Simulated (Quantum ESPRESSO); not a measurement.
# 2H-WSSe, 1 layer, stepped through biaxial strain, part 6 of 7

Wanted: a table for 2H-WSSe, 1 layer against biaxial strain, and what can be fitted to it.

Quantum ESPRESSO 7.5; plane-wave DFT, PBE, GBRV ultrasoft pseudopotentials.

So far. Step 6 (Bands along a path, -4 %): Along this path the valence top lies at K and the conduction bottom between K and Γ. Step 7 (Relaxation with pw.x, -3 %): The relaxation lowers the energy by 9 meV an atom.

**9. Relaxation with pw.x, 3 %**

Input file m7.relax.in:

```
&control
  prefix = 'm7.relax'
  outdir = './out'
  pseudo_dir = './pseudo'
  nstep = 40
  forc_conv_thr = 0.0003
  calculation = 'relax'
  tstress = .true.
/
&system
  ibrav = 0
  nat = 3
  ntyp = 3
  ecutwfc = 50
  ecutrho = 250
  occupations = 'smearing'
  smearing = 'fd'
  degauss = 0.002
/
&electrons
  conv_thr = 1e-09
  mixing_beta = 0.4
  electron_maxstep = 120
  mixing_mode = 'plain'
/
&ions
/
ATOMIC_SPECIES
  Se  78.9710  se_pbe_v1.uspp.F.UPF
  W   183.8400  w_pbe_v1.2.uspp.F.UPF
  S   32.0600  s_pbe_v1.4.uspp.F.UPF
CELL_PARAMETERS angstrom
  3.34845699875000 0.00000000000000 0.00000000000000
  -1.67422849989000 2.89984882424000 0.00000000000000
  0.00000000000000 0.00000000000000 18.60481280800000
ATOMIC_POSITIONS crystal
  Se  0.333333333300 0.666666666700 0.412920566000
  W   0.000000000000 0.000000000000 0.505096584000
  S   0.333333333300 0.666666666700 0.587804651600
K_POINTS automatic
  12 12 1 0 0 0
```

Started as:

```sh
OMP_NUM_THREADS=1 mpirun -n 4 pw.x -nk 4 -in m7.relax.in > m7.relax.out
```

The log of the run:

```text
[banner, memory and clock lines left out]
Program PWSCF v.7.5 starts
[...]
Message from routine setup:
[...]
number of electrons       =        26.00
     number of Kohn-Sham states=           17
     kinetic-energy cutoff     =      50.0000  Ry
     charge density cutoff     =     250.0000  Ry
[...]
number of k points=    19  Fermi-Dirac smearing, width (Ry)=  0.0020
[...]
Dense  grid:    81225 G-vectors     FFT dimensions: (  32,  32, 180)
[...]
negative rho (up, down):  6.202E-02 0.000E+00
     Starting wfcs are   21 randomized atomic wfcs
[...]
negative rho (up, down):  6.324E-02 0.000E+00
[...]
estimated scf accuracy    <       0.10407809 Ry
[...]
negative rho (up, down):  6.391E-02 0.000E+00
[...]
estimated scf accuracy    <       0.09441662 Ry
[...]
negative rho (up, down):  6.491E-02 0.000E+00
[...]
estimated scf accuracy    <       0.02848555 Ry
[...]
negative rho (up, down):  6.530E-02 0.000E+00
[...]
estimated scf accuracy    <       0.01026810 Ry
[...]
negative rho (up, down):  6.605E-02 0.000E+00
[...]
estimated scf accuracy    <       0.00067831 Ry
[...]
negative rho (up, down):  6.613E-02 0.000E+00
[...]
estimated scf accuracy    <       0.00020659 Ry
[...]
negative rho (up, down):  6.607E-02 0.000E+00
[...]
estimated scf accuracy    <       0.00000984 Ry
[...]
negative rho (up, down):  6.604E-02 0.000E+00
[...]
estimated scf accuracy    <       0.00000241 Ry
[...]
negative rho (up, down):  6.599E-02 0.000E+00
[...]
estimated scf accuracy    <       0.00000013 Ry
[...]
negative rho (up, down):  6.598E-02 0.000E+00
[...]
estimated scf accuracy    <       0.00000004 Ry
[...]
negative rho (up, down):  6.598E-02 0.000E+00
[...]
estimated scf accuracy    <          2.8E-09 Ry
[...]
negative rho (up, down):  6.598E-02 0.000E+00
[...]
the Fermi energy is     0.4437 ev
!    total energy              =    -226.98600022 Ry
     estimated scf accuracy    <          9.9E-11 Ry
     smearing contrib. (-TS)   =      -0.00000000 Ry
     internal energy E=F+TS    =    -226.98600022 Ry
[...]
one-electron contribution =    -891.46119593 Ry
     hartree contribution      =     445.76423222 Ry
     xc contribution           =     -79.28282504 Ry
     ewald contribution        =     297.99378853 Ry
     convergence has been achieved in  12 iterations
     negative rho (up, down):  6.598E-02 0.000E+00
[...]
Total force =     0.031833     Total SCF correction =     0.000040
[...]
negative rho (up, down):  6.598E-02 0.000E+00
[...]
negative rho (up, down):  6.596E-02 0.000E+00
[...]
negative rho (up, down):  6.596E-02 0.000E+00
[...]
estimated scf accuracy    <       0.00005756 Ry
[...]
negative rho (up, down):  6.595E-02 0.000E+00
[...]
estimated scf accuracy    <       0.00008128 Ry
[...]
negative rho (up, down):  6.595E-02 0.000E+00
[...]
estimated scf accuracy    <       0.00000732 Ry
[...]
negative rho (up, down):  6.595E-02 0.000E+00
[...]
estimated scf accuracy    <       0.00000805 Ry
[...]
negative rho (up, down):  6.595E-02 0.000E+00
[...]
estimated scf accuracy    <       0.00000024 Ry
[...]
negative rho (up, down):  6.595E-02 0.000E+00
[...]
estimated scf accuracy    <       0.00000009 Ry
[...]
negative rho (up, down):  6.595E-02 0.000E+00
[...]
estimated scf accuracy    <          4.2E-09 Ry
[...]
negative rho (up, down):  6.595E-02 0.000E+00
[...]
the Fermi energy is     0.4678 ev
!    total energy              =    -226.98684306 Ry
     estimated scf accuracy    <          3.8E-10 Ry
     smearing contrib. (-TS)   =      -0.00000000 Ry
     internal energy E=F+TS    =    -226.98684306 Ry
[...]
one-electron contribution =    -894.22746595 Ry
     hartree contribution      =     447.14039083 Ry
     xc contribution           =     -79.30122290 Ry
     ewald contribution        =     299.40145496 Ry
     convergence has been achieved in   8 iterations
     negative rho (up, down):  6.595E-02 0.000E+00
[...]
Total force =     0.021071     Total SCF correction =     0.000070
[...]
negative rho (up, down):  6.595E-02 0.000E+00
[...]
negative rho (up, down):  6.596E-02 0.000E+00
[...]
negative rho (up, down):  6.597E-02 0.000E+00
[...]
estimated scf accuracy    <       0.00006611 Ry
[...]
negative rho (up, down):  6.596E-02 0.000E+00
[...]
estimated scf accuracy    <       0.00008291 Ry
[...]
negative rho (up, down):  6.596E-02 0.000E+00
[...]
estimated scf accuracy    <       0.00000826 Ry
[...]
negative rho (up, down):  6.596E-02 0.000E+00
[...]
estimated scf accuracy    <       0.00000963 Ry
[...]
negative rho (up, down):  6.596E-02 0.000E+00
[...]
estimated scf accuracy    <       0.00000030 Ry
[...]
negative rho (up, down):  6.596E-02 0.000E+00
[...]
estimated scf accuracy    <       0.00000010 Ry
[...]
negative rho (up, down):  6.596E-02 0.000E+00
[...]
estimated scf accuracy    <          6.4E-09 Ry
[...]
negative rho (up, down):  6.596E-02 0.000E+00
[...]
estimated scf accuracy    <          2.7E-10 Ry
[...]
negative rho (up, down):  6.596E-02 0.000E+00
[...]
the Fermi energy is     0.4935 ev
!    total energy              =    -226.98736767 Ry
     estimated scf accuracy    <          5.8E-11 Ry
     smearing contrib. (-TS)   =      -0.00000000 Ry
     internal energy E=F+TS    =    -226.98736767 Ry
[...]
one-electron contribution =    -897.26488543 Ry
     hartree contribution      =     448.65068719 Ry
     xc contribution           =     -79.32167722 Ry
     ewald contribution        =     300.94850780 Ry
     convergence has been achieved in   9 iterations
     negative rho (up, down):  6.596E-02 0.000E+00
[...]
Total force =     0.008871     Total SCF correction =     0.000043
[...]
negative rho (up, down):  6.596E-02 0.000E+00
[...]
negative rho (up, down):  6.597E-02 0.000E+00
[...]
negative rho (up, down):  6.598E-02 0.000E+00
[...]
estimated scf accuracy    <       0.00003398 Ry
[...]
negative rho (up, down):  6.597E-02 0.000E+00
[...]
estimated scf accuracy    <       0.00003860 Ry
[...]
negative rho (up, down):  6.597E-02 0.000E+00
[...]
estimated scf accuracy    <       0.00000454 Ry
[...]
negative rho (up, down):  6.597E-02 0.000E+00
[...]
estimated scf accuracy    <       0.00000487 Ry
[...]
negative rho (up, down):  6.597E-02 0.000E+00
[...]
estimated scf accuracy    <       0.00000014 Ry
[...]
negative rho (up, down):  6.597E-02 0.000E+00
[...]
estimated scf accuracy    <       0.00000004 Ry
[...]
negative rho (up, down):  6.597E-02 0.000E+00
[...]
estimated scf accuracy    <          7.9E-09 Ry
[...]
negative rho (up, down):  6.597E-02 0.000E+00
[...]
estimated scf accuracy    <          6.7E-11 Ry
[...]
negative rho (up, down):  6.597E-02 0.000E+00
[...]
the Fermi energy is     0.4340 ev
!    total energy              =    -226.98747745 Ry
     estimated scf accuracy    <          1.3E-11 Ry
     smearing contrib. (-TS)   =      -0.00000000 Ry
     internal energy E=F+TS    =    -226.98747745 Ry
[...]
one-electron contribution =    -899.47342581 Ry
     hartree contribution      =     449.74868795 Ry
     xc contribution           =     -79.33672326 Ry
     ewald contribution        =     302.07398367 Ry
     convergence has been achieved in   9 iterations
     negative rho (up, down):  6.597E-02 0.000E+00
[...]
Total force =     0.000274     Total SCF correction =     0.000008
[...]
negative rho (up, down):  6.597E-02 0.000E+00
[...]
negative rho (up, down):  6.597E-02 0.000E+00
[...]
negative rho (up, down):  6.597E-02 0.000E+00
[...]
estimated scf accuracy    <       0.00000003 Ry
[...]
negative rho (up, down):  6.597E-02 0.000E+00
[...]
estimated scf accuracy    <       0.00000003 Ry
[...]
negative rho (up, down):  6.597E-02 0.000E+00
[...]
estimated scf accuracy    <          4.1E-09 Ry
[...]
negative rho (up, down):  6.597E-02 0.000E+00
[...]
estimated scf accuracy    <          4.3E-09 Ry
[...]
negative rho (up, down):  6.597E-02 0.000E+00
[...]
estimated scf accuracy    <          1.3E-10 Ry
[...]
negative rho (up, down):  6.597E-02 0.000E+00
[...]
estimated scf accuracy    <          3.1E-11 Ry
[...]
negative rho (up, down):  6.597E-02 0.000E+00
[...]
the Fermi energy is     0.4335 ev
!    total energy              =    -226.98747755 Ry
     estimated scf accuracy    <          2.9E-12 Ry
     smearing contrib. (-TS)   =      -0.00000000 Ry
     internal energy E=F+TS    =    -226.98747755 Ry
[...]
one-electron contribution =    -899.40733559 Ry
     hartree contribution      =     449.71584225 Ry
     xc contribution           =     -79.33627035 Ry
     ewald contribution        =     302.04028614 Ry
     convergence has been achieved in   7 iterations
     negative rho (up, down):  6.597E-02 0.000E+00
[...]
Total force =     0.000004     Total SCF correction =     0.000009
[...]
negative rho (up, down):  6.597E-02 0.000E+00
[...]
```

Run time: 1.8 min. Hardware: 4 MPI ranks of Arm Neoverse V1, shared host; peak memory 0.89 GiB; 7 min of CPU time.

Relaxation path:

```tsv
step	energy less that of the first step (eV)	largest force (eV/Å)
1	0.0000	0.5818
2	-0.0115	0.3858
3	-0.0186	0.1633
4	-0.0201	0.0052
5	-0.0201	0.0001
```

The atoms that moved most (Å):

```tsv
atom	dx	dy	dz	length
Se1	0.000	0.000	0.034	0.034
S3	0.000	0.000	-0.034	0.034
```

Final coordinates:

```xyz
3
Lattice="3.3485 0.0000 0.0000 -1.6742 2.8998 0.0000 0.0000 0.0000 18.6048" Properties=species:S:1:pos:R:3
Se    0.0000    1.9332    7.7167
W     0.0000    0.0000    9.3970
S     0.0000    1.9332   10.9019
```

The relaxation lowers the energy by 7 meV an atom.

Numbers from this step:

```
free energy  : -3088.3220 eV
Fermi energy : 0.4335 eV
```

**10. Self-consistent run, 3 %**

Input file m7.scf.in:

```
&control
  prefix = 'm7.scf'
  outdir = './out'
  pseudo_dir = './pseudo'
  calculation = 'scf'
  tprnfor = .true.
  tefield = .true.
  dipfield = .true.
/
&system
  ibrav = 0
  nat = 3
  ntyp = 3
  ecutwfc = 40
  ecutrho = 200
  occupations = 'smearing'
  smearing = 'fd'
  degauss = 0.002
  edir = 3
  emaxpos = 0.97
  eopreg = 0.04
  eamp = 0.0
  nbnd = 17
/
&electrons
  conv_thr = 1e-09
  mixing_beta = 0.4
  electron_maxstep = 120
  mixing_mode = 'plain'
/
ATOMIC_SPECIES
  Se  78.9710  se_pbe_v1.uspp.F.UPF
  W   183.8400  w_pbe_v1.2.uspp.F.UPF
  S   32.0600  s_pbe_v1.4.uspp.F.UPF
CELL_PARAMETERS angstrom
  3.34845699875000 0.00000000000000 0.00000000000000
  -1.67422849989000 2.89984882424000 0.00000000000000
  0.00000000000000 0.00000000000000 18.60481280800000
ATOMIC_POSITIONS crystal
  Se  0.333333333300 0.666666666700 0.414766336800
  W   0.000000000000 0.000000000000 0.505083267800
  S   0.333333333300 0.666666666700 0.585972197000
K_POINTS automatic
  12 12 1 0 0 0
```

Started as:

```sh
OMP_NUM_THREADS=1 mpirun -n 4 pw.x -nk 4 -in m7.scf.in > m7.scf.out
```

The log of the run:

```text
[banner, memory and clock lines left out]
Program PWSCF v.7.5 starts
[...]
number of electrons       =        26.00
     number of Kohn-Sham states=           17
     kinetic-energy cutoff     =      40.0000  Ry
     charge density cutoff     =     200.0000  Ry
[...]
number of k points=    74  Fermi-Dirac smearing, width (Ry)=  0.0020
[...]
Dense  grid:    58413 G-vectors     FFT dimensions: (  30,  30, 160)
[...]
negative rho (up, down):  6.449E-02 0.000E+00
[...]
Starting wfcs are   21 randomized atomic wfcs
[...]
negative rho (up, down):  6.537E-02 0.000E+00
[...]
estimated scf accuracy    <       0.10826742 Ry
[...]
negative rho (up, down):  6.579E-02 0.000E+00
[...]
estimated scf accuracy    <       0.19630308 Ry
[...]
negative rho (up, down):  6.657E-02 0.000E+00
[...]
estimated scf accuracy    <       0.05420879 Ry
[...]
negative rho (up, down):  6.694E-02 0.000E+00
[...]
estimated scf accuracy    <       0.01275421 Ry
[...]
negative rho (up, down):  6.750E-02 0.000E+00
[...]
estimated scf accuracy    <       0.00075126 Ry
[...]
negative rho (up, down):  6.757E-02 0.000E+00
[...]
estimated scf accuracy    <       0.00028700 Ry
[...]
negative rho (up, down):  6.756E-02 0.000E+00
[...]
estimated scf accuracy    <       0.00001089 Ry
[...]
negative rho (up, down):  6.753E-02 0.000E+00
[...]
estimated scf accuracy    <       0.00000256 Ry
[...]
negative rho (up, down):  6.750E-02 0.000E+00
[...]
estimated scf accuracy    <       0.00000014 Ry
[...]
negative rho (up, down):  6.750E-02 0.000E+00
[...]
estimated scf accuracy    <       0.00000002 Ry
[...]
negative rho (up, down):  6.749E-02 0.000E+00
[...]
Total length         33.7517 bohr
[...]
estimated scf accuracy    <          5.2E-09 Ry
[...]
negative rho (up, down):  6.749E-02 0.000E+00
[...]
Computed dipole along edir(3) :
        Dipole               -0.0712 Ry au,         -0.1810 Debye
        Dipole field         -0.0007 Ry au,
        Potential amp.        0.0495 Ry
        Total length         33.7517 bohr
[...]
the Fermi energy is     0.4366 ev
!    total energy              =    -226.98217733 Ry
     estimated scf accuracy    <          8.3E-11 Ry
     smearing contrib. (-TS)   =      -0.00000000 Ry
     internal energy E=F+TS    =    -226.98217733 Ry
[...]
one-electron contribution =    -899.38160688 Ry
     hartree contribution      =     449.69621367 Ry
     xc contribution           =     -79.33712244 Ry
     ewald contribution        =     302.04028605 Ry
     electric field correction =       0.00005226 Ry
     convergence has been achieved in  12 iterations
     negative rho (up, down):  6.749E-02 0.000E+00
[...]
Total force =     0.000067     Total SCF correction =     0.000041
[...]
```

Elapsed: 41 s, on 4 MPI ranks; peak memory 0.66 GiB; 2.8 min of CPU time.

Numbers from this step:

* free energy: -3088.2498 eV
* Fermi energy: 0.4366 eV
* dipole along the normal: -0.03768 e·Å
* valence top, on the run's zero: -0.08778 eV
* conduction bottom, on the run's zero: 1.007 eV
* gap by band count: 1.094 eV

(Part 6 of 7 ends here.)

[Logs are printed without paths, hosts, clocks, repeated set-up lines and the standing remarks that a program may print on its own settings, such as how far it seeks lower states.]

[Hosts, paths, dates, database ids (printed as entryN), source tags and the programs' standing remarks are cut or masked in the printed files.]

[Maps of the electrostatic potential energy from the unnamed code leave out the sawtooth potential of an applied field or a dipole correction, so their vacuum need not be flat; planar profiles and work functions include it.]
